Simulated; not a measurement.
**PtSe2/PtSe2 (commensurate twisted bilayer): the gap up the ladder of methods**

Wanted: a ladder of band gaps for PtSe2/PtSe2 (commensurate twisted bilayer), from density functionals to G0W0.

Program: an electronic-structure code. Level of theory: density functionals, hybrids and G0W0, plane waves, PAW. Results are calculated unless marked as measured.

This is a report of a sequence of runs, with most program output left out.

**1. The structure**

The cell holds 42 atoms: 14 Pt and 28 Se. Its edges and angles: a = 9.895 Å, b = 9.895 Å, c = 39.800 Å, α = 90.0°, β = 90.0°, γ = 120.0°. It derives from Pt1Se2. Regions: layer 1 (PtSe2), 21 atoms (7 Pt and 14 Se); layer 2 (PtSe2), 21 atoms (7 Pt and 14 Se). Vacuum lies along c.

The structure was relaxed with PBE-D3(BJ) (ions only). At the settings of the band run the largest force is still 0.10 eV/Å. The runs that relaxed it are not among those shown. Spin-orbit coupling is left out unless a step names it. The Coulomb interaction is cut off across the vacuum.

The logs state that the PAW files were generated under PBE.

**2. PBE on the 3×3×1 mesh**

Levels along a band path and on the mesh show where this functional puts the band edges.

This step: DFT, PBE, plane waves, PAW; PAW set soft_1.

The input, input.yaml:

```yaml
crystal:
  lattice:
    - [9.8951099034, 0.0, 0.0]
    - [-4.9475549517, 8.5694165496, 0.0]
    - [0.0, 0.0, 39.8]
  atoms:
    - { symbol: Pt, position: [0.3824091769, 0.4769023565, 0.4288646079] }
    - { symbol: Pt, position: [0.5230976435, 0.9055068205, 0.4288646079] }
    - { symbol: Pt, position: [0.6666666667, 0.3333333333, 0.4286560227] }
    - { symbol: Pt, position: [0.8104351761, 0.7622944717, 0.429761595] }
    - { symbol: Pt, position: [0.9518592956, 0.1895648239, 0.429761595] }
    - { symbol: Pt, position: [0.0944931795, 0.6175908231, 0.4288646079] }
    - { symbol: Pt, position: [0.2377055283, 0.0481407044, 0.429761595] }
    - { symbol: Se, position: [0.5717596631, 0.716950954, 0.461373921] }
[... 30 atom lines left out ...]
    - { symbol: Se, position: [0.38536982, 0.9065682135, 0.5387326581] }
    - { symbol: Se, position: [0.6666666667, 0.3333333333, 0.5383963088] }
    - { symbol: Se, position: [0.9526486473, 0.7614527447, 0.5375603505] }
    - { symbol: Se, position: [0.2385472553, 0.1911959025, 0.5375603505] }
  periodic: [true, true, false]
kpoints:
  mp_grid: { grid: [3, 3, 1] }
  band_path:
    path:
      - [0, 0, 0]
      - [0.5, 0, 0]
      - [0.3333333333333, 0.3333333333333, 0]
      - [0, 0, 0]
    npoints: 10
hamiltonian:
  xc: pbe
  pseudopotentials: { kind: paw, paw: { folder: soft_1 } }
scf:
  occupations: { method: fermi_dirac, width: 0.02 }
  n_extra_bands: 18
output:
  eigenvalues: true
  forces: true
  stress: true
```

Launch:

```console
dft run input.yaml --threads 32 --pin off --max-ram 82944MiB --backend cuda --events-out ev --progress --plain --runs-dir out --devices 1 --max-vram 78GiB
```

It took 30 s on 1 × NVIDIA GB200 (shared by 2 runs) with 32 threads of Arm Neoverse V2, shared host; peak memory 2.2 GiB; 4 min of CPU time.

This step gave:

| Quantity | Value |
| --- | --- |
| filled bands | 350 |
| gap | 0.6160 eV |
| valence top at | k = (0.400, 0.000, 0.000) |
| conduction bottom at | k = (0.383, 0.233, 0.000) |
| least direct gap | 0.7027 eV |
| cell height | 39.80 Å |
| thickness between outer atoms | 8.279 Å |
| ionisation potential (top face) | 5.094 eV |
| electron affinity (top face) | 4.478 eV |

Over mesh and path the gap is 0.616 eV, in a supercell, where edges may be folded.

**3. PBE+SOC on the 3×3×1 mesh**

This run has two-component orbitals with spin-orbit coupling.

This step: DFT, PBE with spin-orbit coupling, plane waves, PAW; PAW set soft_1.

Changes to input.yaml since step 2:

```diff
@@ -53,13 +53,18 @@
     path:
-      - [0, 0, 0]
-      - [0.5, 0, 0]
-      - [0.3333333333333, 0.3333333333333, 0]
-      - [0, 0, 0]
-    npoints: 10
+      - [0.0, 0.0, 0.0]
+      - [0.5, 0.0, 0.0]
+      - [0.3333333333, 0.3333333333, 0.0]
+      - [0.4, 0.0, 0.0]
+      - [0.3833333333, 0.2333333333, 0.0]
+      - [0.2333333333, 0.2333333333, 0.0]
+    npoints: 1
 hamiltonian:
   xc: pbe
-  pseudopotentials: { kind: paw, paw: { folder: soft_1 } }
+  pseudopotentials: { kind: paw_fr, paw: { folder: soft_1 } }
 scf:
   occupations: { method: fermi_dirac, width: 0.02 }
-  n_extra_bands: 18
+  n_extra_bands: 36
+magnetization:
+  noncollinear: true
+  spin_orbit: true
 output:
```

Wall time 29 s (1 × NVIDIA GB200 (shared by 2 runs) with 32 threads); peak memory 12 GiB; 81 s of CPU time.

This step gave:

| Item | Value |
| --- | --- |
| gap | 0.5943 eV |
| valence top at | k = (0.233, 0.233, 0.000) |
| conduction bottom at | k = (0.383, 0.233, 0.000) |
| least direct gap | 0.6561 eV |
| cell height | 39.80 Å |
| thickness between outer atoms | 8.279 Å |
| ionisation potential (top face) | 5.054 eV |
| electron affinity (top face) | 4.459 eV |

Over mesh and listed points the gap is 0.594 eV, in a supercell, where edges may be folded. PBE+SOC against PBE: 0.594 − 0.616 = −0.022 eV. Mesh, set of files and cutoff are the same, but the valence top lies at another k point, so this need not be the shift of one pair of states. The spin-orbit run sees mesh and listed points alone, so its gap is an upper bound: the coupling can move an edge off these points, the more so as this crystal has no centre of inversion, and the change over the zone, its sign included where it is small, is not known.

**4. HSE06 on the 3×3×1 mesh**

HSE06 mixes in a quarter of exact exchange at short range.

This step: DFT, HSE06, plane waves, PAW; PAW set soft_1.

Changes to input.yaml since step 3:

```diff
@@ -61,13 +61,8 @@
 hamiltonian:
-  xc: pbe
-  pseudopotentials: { kind: paw_fr, paw: { folder: soft_1 } }
+  xc: hse06
+  pseudopotentials: { kind: paw, paw: { folder: soft_1 } }
 scf:
-  occupations: { method: fermi_dirac, width: 0.02 }
-  n_extra_bands: 36
-magnetization:
-  noncollinear: true
-  spin_orbit: true
+  occupations: { method: fixed }
+  n_extra_bands: 18
 output:
   eigenvalues: true
-  forces: true
-  stress: true
```

The job ended after 8.4 min (1 × NVIDIA GB200 (shared by 2 runs) with 32 threads; peak memory 19 GiB).

This step gave:

```
gap                             : 1.131 eV
valence top at                  : k = (0.000, 0.333, 0.000)
conduction bottom at            : k = (0.383, 0.233, 0.000)
least direct gap                : 1.218 eV
ionisation potential (top face) : 5.526 eV
electron affinity (top face)    : 4.395 eV
exact-exchange fraction         : 0.25
```

Over mesh and listed points the gap is 1.131 eV, in a supercell, where edges may be folded. On the 3×3×1 mesh alone the same run gives 1.165 eV, so that mesh misses an edge of HSE06: 1.165 − 1.131 = +0.034 eV. HSE06 against PBE: 1.131 − 0.616 = +0.515 eV. Mesh, set of files and cutoff are the same, but the valence top lies at another k point, so this need not be the shift of one pair of states.

**5. G0W0@PBE, 3×3×1 mesh, 1938 empty bands, screening to 52 eV, PAW set soft_1 files**

G0W0 replaces the xc potential by a self-energy built once from the orbitals of the start. Levels are corrected in the window of bands that the input names, at points of the mesh.

This step: G0W0 on PBE, plane waves, PAW; PAW set soft_1.

Changes to input.yaml since step 4:

```diff
@@ -51,13 +51,4 @@
   mp_grid: { grid: [3, 3, 1] }
-  band_path:
-    path:
-      - [0.0, 0.0, 0.0]
-      - [0.5, 0.0, 0.0]
-      - [0.3333333333, 0.3333333333, 0.0]
-      - [0.4, 0.0, 0.0]
-      - [0.3833333333, 0.2333333333, 0.0]
-      - [0.2333333333, 0.2333333333, 0.0]
-    npoints: 1
 hamiltonian:
-  xc: hse06
+  xc: pbe
   pseudopotentials: { kind: paw, paw: { folder: soft_1 } }
@@ -65,4 +56,8 @@
   occupations: { method: fixed }
-  n_extra_bands: 18
-output:
-  eigenvalues: true
+  convergence: { dr2_threshold: 1.0e-10 }
+gw:
+  n_empty_bands: 1938
+  ecut_chi: 52.0
+  qp_bands: [v4, c4]
+  qp_kpoints: band_edges
+  screening: { model: contour_deformation }
```

Wall time 3.9 min (1 × NVIDIA GB200 (shared by 2 runs) with 32 threads); peak memory 15 GiB; 7.2 min of CPU time.

Numbers from this step:

| Item | Value |
| --- | --- |
| bands summed | 2288 |
| plane waves in the screening matrix | 2825 |
| G0W0 gap over the corrected points | 1.190 eV |
| k of the valence top | 0, 0.3333, 0 |
| k of the conduction bottom | 0.3333, 0.3333, 0 |
| starting gap on the mesh | 0.6616 eV |
| Z at the valence top | 0.7171 |
| Z at the conduction bottom | 0.7260 |
| least direct G0W0 gap over the corrected points | 1.291 eV |

Over all 3 irreducible mesh points the G0W0 gap is 1.190 eV, in a supercell, where edges may be folded. The PBE gap of this run on the mesh is 0.662 eV. The two states that bound the G0W0 gap lie that far apart at the start, so the correction of the gap is 1.190 − 0.662 = +0.528 eV.

**6. Gap and time by level**

Each gap is the least one over the points named; times are wall times on shared hosts, not benchmarks. A G0W0 time includes the run's own self-consistent start. Runs with listed points see these and the mesh alone, so an edge that moves elsewhere is missed.

```
   level   mesh       files, cutoff  bands summed, screening                         points  gap (eV)            valence top      conduction bottom  least direct gap (eV)     time
     PBE  3×3×1  soft_1 PAW, 420 eV                        -                  mesh and path     0.616  (0.400, 0.000, 0.000)  (0.383, 0.233, 0.000)                  0.703     30 s
 PBE+SOC  3×3×1  soft_1 PAW, 420 eV                        -         mesh and listed points     0.594  (0.233, 0.233, 0.000)  (0.383, 0.233, 0.000)                  0.656     29 s
   HSE06  3×3×1  soft_1 PAW, 420 eV                        -         mesh and listed points     1.131  (0.000, 0.333, 0.000)  (0.383, 0.233, 0.000)                  1.218  8.4 min
G0W0@PBE  3×3×1  soft_1 PAW, 420 eV              2288, 52 eV  all 3 irreducible mesh points     1.190  (0.000, 0.333, 0.000)  (0.333, 0.333, 0.000)                  1.291  3.9 min
```

**7. What came out**

```yaml
pbe_over_mesh_and_path: 0.616 eV
pbe_soc_over_mesh_and_listed_points: 0.594 eV
hse06_over_mesh_and_listed_points: 1.131 eV
g0w0_pbe_over_all_3_irreducible_mesh_points: 1.190 eV
known_limits: finite bands, screening cutoff and k mesh; no spin-orbit coupling in G0W0; no spin polarisation
```

What this shows: The rows run from 0.594 eV (PBE+SOC) to 1.190 eV (G0W0@PBE). They differ in the points over which the gap was sought as well as in level, so only pairs that share these are like for like. No two rows share mesh, files, cutoffs and edge points. G0W0@PBE moves the gap of its own start on the mesh by 1.190 − 0.662 = +0.528 eV, between the same two levels. No level off the mesh was corrected, so the G0W0 gap over the whole zone is not known from these runs. What spin-orbit coupling does to the G0W0 levels was not computed, so no sum with the G0W0 gap is formed. For G0W0@PBE: no second run with other bands and screening cutoff is shown, so the distance to the basis limit is not known. The G0W0 runs are scalar-relativistic. The runs have no spin polarisation, and the cell holds Pt; whether a magnetic state lies lower is not shown here. Where d states form a band edge, one-shot GW is known to depend on its start; the orbital character of the edges was not analysed here. No pair of G0W0 runs that differ in the mesh alone is shown (3×3×1 is a supercell whose nearest images lie 30 Å apart), so the error from the mesh is not known here. G0W0 is shown with one set of atomic data (soft_1 PAW), so the error from the files is not known here. Failed or unusable runs of this series, left out of the table: G0W0@HSE06 (3×3×1 mesh, soft_1 PAW files, 901 empty bands) was refused by the program for memory.

[Paths, hosts, dates, memory and timing lines, banners, echoed tables and standing remarks are left out of the program output.]

[Logs are printed without paths, hosts, clocks, repeated set-up lines and the standing remarks that a program may print on its own settings, such as how far it seeks lower states.]

[Runs of the session that timed out or met a known fault of the program may be left out.]

[Cells called generated may have been cut or substituted from an entry of the Crystallography Open Database or the Materials Project.]

[Hosts, paths, dates, database ids (printed as entryN), source tags and the programs' standing remarks are cut or masked in the printed files.]
